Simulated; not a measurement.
## YVO4 (I4_1/amd): how G0W0 depends on its starting point

One-shot GW is not self-consistent; how far does the start matter for YVO4 (I4_1/amd)?

Method: G0W0 on several functionals, plane waves, PAW.

**1. Set-up**

The structure is tetragonal, space group I4_1/amd (No. 141). The conventional cell has a = 7.118 Å, b = 7.118 Å, c = 6.289 Å, α = 90.00°, β = 90.00°, γ = 90.00°. Nearest to Y lie 8 O at 2.30 to 2.43 Å. V has 4 O at 1.71 Å nearest. Nearest to O lie 1 V at 1.71 Å and 2 Y at 2.30 to 2.43 Å. Farther neighbours and most contacts between anions are not listed.

Structure file:

```cif
data_structure
_symmetry_space_group_name_H-M 'P 1'
_symmetry_Int_Tables_number 1
_cell_length_a 5.9350
_cell_length_b 5.9350
_cell_length_c 5.9350
_cell_angle_alpha 106.304
_cell_angle_beta 106.304
_cell_angle_gamma 116.009
_cell_volume 159.34
loop_
_atom_site_label
_atom_site_type_symbol
_atom_site_fract_x
_atom_site_fract_y
_atom_site_fract_z
_atom_site_occupancy
Y1 Y 0.75000 0.25000 0.50000 1
Y2 Y 0.00000 0.00000 0.00000 1
V3 V 0.50000 0.50000 0.00000 1
V4 V 0.25000 0.75000 0.50000 1
O5 O 0.51000 0.32580 0.18420 1
O6 O 0.07580 0.39160 0.31580 1
O7 O 0.14160 0.32580 0.81580 1
O8 O 0.07580 0.76000 0.68420 1
O9 O 0.24000 0.92420 0.31580 1
O10 O 0.67420 0.49000 0.81580 1
O11 O 0.60840 0.92420 0.68420 1
O12 O 0.67420 0.85840 0.18420 1
```

The cell and positions come from the Crystallography Open Database and are kept as given unless a step says otherwise. The default PAW set here is soft_2. Its files were made with PBE.

**2. G0W0 on LDA**

G0W0 replaces the xc potential by the self-energy, built once from these orbitals. Only a window of levels is corrected, while the sums run over the empty bands that the input names.

This step: G0W0 on LDA, plane waves, PAW.

Contents of input.yaml:

```yaml
crystal:
  lattice:
    - [-3.55915, 3.55915, 3.14465]
    - [3.55915, -3.55915, 3.14465]
    - [3.55915, 3.55915, -3.14465]
  atoms:
    - { symbol: "Y", position: [0.75, 0.25, 0.5] }
    - { symbol: "Y", position: [0.0, 0.0, 0.0] }
    - { symbol: V, position: [0.5, 0.5, 0.0] }
    - { symbol: V, position: [0.25, 0.75, 0.5] }
    - { symbol: O, position: [0.51, 0.3258, 0.1842] }
    - { symbol: O, position: [0.0758, 0.3916, 0.3158] }
    - { symbol: O, position: [0.1416, 0.3258, 0.8158] }
    - { symbol: O, position: [0.0758, 0.76, 0.6842] }
    - { symbol: O, position: [0.24, 0.9242, 0.3158] }
    - { symbol: O, position: [0.6742, 0.49, 0.8158] }
    - { symbol: O, position: [0.6084, 0.9242, 0.6842] }
    - { symbol: O, position: [0.6742, 0.8584, 0.1842] }
kpoints:
  mp_grid: { grid: [4, 4, 4] }
hamiltonian:
  xc: lda
scf:
  occupations: { method: fixed }
gw:
  n_empty_bands: 340
  ecut_chi: 96
  qp_bands: [v4, c4]
  qp_kpoints: band_edges
  screening: { model: contour_deformation }
```

Launch:

```sh
$ dft run input.yaml --threads 3 --pin off --max-ram 92160MiB --backend cuda --events-out ev --progress --plain --runs-dir out --devices 1 --max-vram 13GiB
```

Numbers of over 12 decimals in the logs are rounded to 6 here.

The program printed:

```text
GPUs: using 1 of 1 available (devices: 1).
Engine: dft, x86_64-unknown-linux-gnu
Pseudopotentials: kind: paw
Pseudopotential: Y, paw, valence charge 11, recommended cutoff 420 eV (normal), Y.paw
Pseudopotential: V, paw, valence charge 13, recommended cutoff 420 eV (normal), V.paw
Pseudopotential: O, paw, valence charge 6, recommended cutoff 420 eV (normal), O.paw
Functional definition: SPW92
  exchange = slater_x
  correlation = pw_c
device memory: the entry about to start is reckoned to put 3.1 GiB on a device that reports 50.2 GiB free (of which the cap on the GPU budget leaves the run 13.0 GiB)
GPU FFT provider: cuFFT
GPU libraries: cuBLAS 13.8.2, cuFFT 12.4.0, cuSOLVER 12.3.4
Crystal: 12 atoms, lattice volume = 159.340 Å³
Basis set: ecut = 420 eV, 3111 PW (Γ)
Bands: 60, of which v1, the nominal top of the filled ones, is band 48 counted from 1 (47 counted from 0)
Symmetry: 16 space group operations
Space group: I41/amd (ITA 141), of the structure as read, at distance tolerance 5.4e-5 Å
k-points: 13 of 64
Non-local potential: Y, projectors of the file, l = 0: 3, l = 1: 2, l = 2: 2, l = 3: 1
Non-local potential: V, projectors of the file, l = 0: 3, l = 1: 2, l = 2: 3, l = 3: 1
Non-local potential: O, projectors of the file, l = 0: 2, l = 1: 2, l = 2: 1
PAW form: soft (Blöchl's): semilocal exchange-correlation on the pseudo side does not see the compensation charge
PAW frozen core: Y, regenerated for the run's functional, and the local potential with it (the file was generated under x = pbe(κ = 0.804, μ = 0.219515), c = pbe(β = 0.066725))
PAW frozen core: V, regenerated for the run's functional, and the local potential with it (the file was generated under x = pbe(κ = 0.804, μ = 0.219515), c = pbe(β = 0.066725))
PAW frozen core: O, regenerated for the run's functional, and the local potential with it (the file was generated under x = pbe(κ = 0.804, μ = 0.219515), c = pbe(β = 0.066725))
PAW one-centre angular grid: Y, 590 points (default); XC on 64 Gauss nodes
PAW one-centre angular grid: V, 590 points (default); XC on 64 Gauss nodes
PAW one-centre angular grid: O, 110 points (default); XC on 64 Gauss nodes
Initial density: superposition of atomic densities (neutral atoms: chi_scale 0, normalization atom), corrected by the library's trained network
Initial wavefunctions: pseudopotential atomic-orbital guess
GPU buffer pool allocated for 64000 grid points (all kernels)
GPU transforms: local potential and band sums: pruned to the plane-wave sphere, on 40×40×40
Functional: x = slater, c = lda
SCF iter   1: F=—  HF=-17671.010120 eV  |F-HF|=—  |Δ(HF+E_count)|=         —  Δρ=1.81e-2  dr2=4.81e-1  ethr=1.77e-3  ⟨swp⟩=3.3  Hψ=2349  notcnv=0  defer=115
preconditioner: auto → Resta (q_TF=auto, 2.507 Å⁻¹)  ε∞=5.1  [insulator: Δε(μ)=2.667 eV  Ē_g=12.666 eV  n_scr=46 (ndim 8)  ℏωp=25.6 eV  f_vac=0.072  ε∞_Penn≈5.1]
SCF iter   2: F=—  HF=-17670.943801 eV  |F-HF|=—  |Δ(HF+E_count)|=   6.63e-2  Δρ=1.35e-2  dr2=3.03e-1  ethr=5.02e-4  ⟨swp⟩=2.0  Hψ=1273  notcnv=0  defer=106
SCF iter   3: F=—  HF=-17670.906733 eV  |F-HF|=—  |Δ(HF+E_count)|=   3.71e-2  Δρ=3.96e-3  dr2=2.54e-2  ethr=3.16e-4  ⟨swp⟩=2.0  Hψ=1033  notcnv=0  defer=105
SCF iter   4: F=—  HF=-17670.902520 eV  |F-HF|=—  |Δ(HF+E_count)|=   4.21e-3  Δρ=1.53e-3  dr2=2.61e-3  ethr=2.64e-5  ⟨swp⟩=2.0  Hψ=1006  notcnv=0  defer=129
SCF iter   5: F=—  HF=-17670.901986 eV  |F-HF|=—  |Δ(HF+E_count)|=   5.34e-4  Δρ=2.52e-4  dr2=1.13e-4  ethr=2.72e-6  ⟨swp⟩=2.4  Hψ=1001  notcnv=0  defer=130
SCF iter   6: F=—  HF=-17670.901989 eV  |F-HF|=—  |Δ(HF+E_count)|=   2.57e-6  Δρ=4.95e-5  dr2=4.54e-6  ethr=1.17e-7  ⟨swp⟩=2.2  Hψ=986  notcnv=0  defer=100
SCF iter   7: F=—  HF=-17670.901989 eV  |F-HF|=—  |Δ(HF+E_count)|=   3.10e-8  Δρ=1.32e-5  dr2=4.20e-7  ethr=4.73e-9  ⟨swp⟩=2.0  Hψ=1065  notcnv=0  defer=100
SCF iter   8: F=-17670.901989 eV  HF=-17670.901989 eV  |F-HF|=2.27e-9  |Δ(HF+E_count)|=   1.04e-8  Δρ=2.21e-6  dr2=1.01e-8  ethr=1.04e-10  ⟨swp⟩=9.5  Hψ=2576  notcnv=0
SCF 1 converged in 8 iterations: F = -17670.901989 eV  dr2 = 1.01e-8
  greatest PAW one-centre occupation: 1.000 electrons in one spin orbital (limit 2), on the V atom at site 3 (counted from 0), in its partial waves of l = 0
device memory: the entry about to start is reckoned to put 3.9 GiB (of the 4.0 GiB reckoned in all, the device holds 0.1 GiB already) on a device that reports 49.4 GiB free (of which the cap on the GPU budget leaves the run 13.0 GiB)
NSCF: frozen V_eff on 13 k-points
the band table was solved once the SCF had ended and its energy, with any forces and stress, was formed, with the checks that follow a solve (2793 applications of the Hamiltonian). They found nothing against the state; the energy, forces and stress were not computed again (output.eigenvalues in the input reference)
device memory: the entry about to start is reckoned to put 4.7 GiB on a device that reports 49.4 GiB free (of which the cap on the GPU budget leaves the run 13.0 GiB)
NSCF: frozen V_eff on 13 k-points
G₀W₀ screening: q 1/13
[... further progress lines ...]
device memory: the entry about to start is reckoned to put 0.9 GiB on a device that reports 48.4 GiB free (of which the cap on the GPU budget leaves the run 13.0 GiB)
NSCF: frozen V_eff on 1 k-points
SCF converged after 8 iterations
Free energy (F): -17670.901989 eV
Harris-Foulkes:  -17670.901989 eV  (|F-HF|=2.27e-9)
Internal energy: -17670.901989 eV  (E = F + TS)
E sigma→0 (E₀):  -17670.901989 eV
Fermi energy:    5.926206 eV
--- Per-component energies (eV) ---
  E_band       = -874.911853
  E_kinetic    = 2672.640542
  E_local      = -7308.548008  (includes V_loc(G=0)·N_el)
  E_nonlocal   = 413.017861
  E_hartree    = 2807.050402
  E_xc         = -1181.342811
  E_vxc        = -1471.714606  (∫ρ·V_xc dr)
  E_paw        = -8742.276754  (= ΣΔE_a)
  E_vpaw       = -794.433355  (= ΣTr[D̂ρ^β])
  E_aug_tail   = 0.020613  (compensation charges beyond the density's cutoff)
  E_ewald      = -6333.590677
  E_core_change = 2.126843  (= ΣΔE_core)
  E_smearing   = -0.000000  (= −TS)
  E_closure    = -0.000000  (closes the sum)
  Σ components = -17670.901989   (vs F -17670.901989, Δ=0.00e0)
--- Band table (eV; the first three rows and the last of 13) ---
  k-point 0: bands = [... 44 lower, 5.5178, 5.5221, 5.5221, 5.9262, 8.7779, 9.5038, 9.7311, 9.7906, ... 8 higher]
  k-point 1: bands = [... 44 lower, 5.3264, 5.3958, 5.5413, 5.7947, 9.0431, 9.5108, 9.6253, 9.8678, ... 8 higher]
  k-point 2: bands = [... 44 lower, 5.1414, 5.1414, 5.5583, 5.5583, 9.4863, 9.4863, 9.6665, 9.6665, ... 8 higher]
  k-point 12: bands = [... 44 lower, 5.1005, 5.1005, 5.3561, 5.3561, 9.5459, 9.5459, 9.8507, 9.8507, ... 8 higher]
--- G₀W₀: contour deformation, 6 samples at zero and on the imaginary axis and 2 off it, 64 q-points, 340 empty bands' worth ---
  eigenvalues of the whole cell's RPA ε∞ on this k-mesh (on a slab, of 1 + 4πα/V) = 3.8938, 3.8938, 4.7594; static W/v taken at q = 0 is 0.239771
  gw.qp_kpoints: band_edges: 11 of 13 stored k-points solved, in 1 pass; an edge of the gap read off the rows below is read off those points alone
    valence top: of the k-points left out ik 11 came nearest to being solved in a further pass, in band 47 (counted from 1, as in the quasiparticle table): it holds the edge there only if its correction is more favourable than any solved in that band by at least 0.507 eV; those differ by 0.069 eV
    conduction bottom: of the k-points left out ik 11 came nearest to being solved in a further pass, in band 49 (counted from 1, as in the quasiparticle table): it holds the edge there only if its correction is more favourable than any solved in that band by at least 0.744 eV; those differ by 0.152 eV
    ik  band        ε_KS         Σx   Σc(E_QP)       V_xc       Z   E_QP_lin       E_QP  E_QP is
     0    45      5.5178   -25.5791     4.5140   -20.7111  0.7382     5.1618     5.1638  root
     0    46      5.5221   -25.2518     4.4705   -20.4162  0.7380     5.1549     5.1570  root
     0    47      5.5221   -25.2518     4.4705   -20.4162  0.7380     5.1549     5.1570  root
     0    48      5.9262   -25.5011     4.5198   -20.6146  0.7354     5.5574     5.5595  root
     0    49      8.7779   -14.6284    -5.7540   -22.3034  0.7549    10.7567    10.6989  root
     0    50      9.5038   -16.4859    -6.3756   -24.9745  0.7342    11.7043    11.6168  root
     0    51      9.7311   -16.5287    -5.9926   -24.5802  0.7342    11.8742    11.7900  root
     0    52      9.7906   -16.7075    -5.6760   -24.3854  0.7303    11.8726    11.7925  root
     1    45      5.3264   -24.9871     4.3902   -20.2391  0.7365     4.9665     4.9685  root
     1    46      5.3958   -25.1139     4.4932   -20.2401  0.7364     5.0129     5.0152  root
     1    47      5.5413   -25.3466     4.5341   -20.4358  0.7356     5.1623     5.1646  root
     1    48      5.7947   -25.3797     4.5357   -20.4653  0.7351     5.4137     5.4159  root
     1    49      9.0431   -15.0145    -5.7142   -22.6549  0.7504    11.0305    10.9692  root
     1    50      9.5108   -16.4144    -6.2752   -24.7824  0.7355    11.6883    11.6036  root
     1    51      9.6253   -16.2272    -5.9919   -24.2659  0.7377    11.7523    11.6722  root
     1    52      9.8678   -17.0666    -5.7664   -24.8526  0.7258    11.9723    11.8873  root
     2    45      5.1414   -25.0041     4.5481   -20.0537  0.7334     4.7364     4.7392  root
     2    46      5.1414   -25.0041     4.5481   -20.0537  0.7334     4.7364     4.7392  root
     2    47      5.5583   -25.1786     4.5542   -20.2294  0.7343     5.1608     5.1634  root
     2    48      5.5583   -25.1786     4.5542   -20.2294  0.7343     5.1608     5.1634  root
     2    49      9.4863   -15.9922    -6.0344   -24.0609  0.7400    11.5973    11.5205  root
     2    50      9.4863   -15.9922    -6.0344   -24.0609  0.7400    11.5973    11.5205  root
     2    51      9.6665   -16.4482    -5.8479   -24.3036  0.7334    11.7529    11.6740  root
     2    52      9.6665   -16.4482    -5.8479   -24.3036  0.7334    11.7529    11.6740  root
[...]
10    45      5.2453   -24.8777     4.5997   -19.8563  0.7320     4.8205     4.8236  root
    10    46      5.2999   -25.1790     4.4963   -20.3042  0.7353     4.9191     4.9215  root
    10    47      5.4740   -25.3662     4.5120   -20.4804  0.7375     5.0980     5.1002  root
    10    48      5.6481   -25.2632     4.5289   -20.3520  0.7352     5.2635     5.2658  root
    10    49      9.2813   -15.4934    -5.7112   -23.1454  0.7446    11.2888    11.2220  root
    10    50      9.5023   -16.3594    -6.2195   -24.6652  0.7366    11.6719    11.5886  root
    10    51      9.5855   -16.2471    -6.0378   -24.3405  0.7381    11.7213    11.6411  root
    10    52      9.9089   -17.2269    -5.8049   -25.0576  0.7236    12.0225    11.9348  root
```

The job ended after 58 s (1 × NVIDIA H100 80GB HBM3 (shared by 6 runs) with 3 threads of AMD EPYC 7R13 (Zen 3), shared host; peak memory 1.7 GiB; 93 s of CPU time).

Numbers from this step:

* bands summed: 388
* RPA ε∞ on this mesh (eigenvalues): 3.894, 3.894, 4.759
* plane waves in the screening matrix: 349
* q-points in the mesh: 64
* G0W0 gap on the mesh: 5.139 eV
* k of the valence top: 0, 0, 0
* k of the conduction bottom: 0, 0, 0
* starting gap on the mesh: 2.852 eV
* Z at the valence top: 0.7354
* Z at the conduction bottom: 0.7549
* least direct G0W0 gap on the computed points: 5.139 eV

The gap on the mesh goes from 2.85 eV to 5.14 eV, a correction of +2.29 eV. Between the two edge states, bare exchange in place of the xc potential would open the gap by 12.56 eV, and correlation takes back 10.27 eV.

(Continued in part 2 of 2.)

[Paths, hosts, dates, memory and timing lines, banners, echoed tables and standing remarks are left out of the program output.]

[Logs are printed without paths, hosts, clocks, repeated set-up lines and the standing remarks that a program may print on its own settings, such as how far it seeks lower states.]

[Runs of the session that timed out or met a known fault of the program may be left out.]

[Cells called generated may have been cut or substituted from an entry of the Crystallography Open Database or the Materials Project.]

[Hosts, paths, dates, database ids (printed as entryN), source tags and the programs' standing remarks are cut or masked in the printed files.]
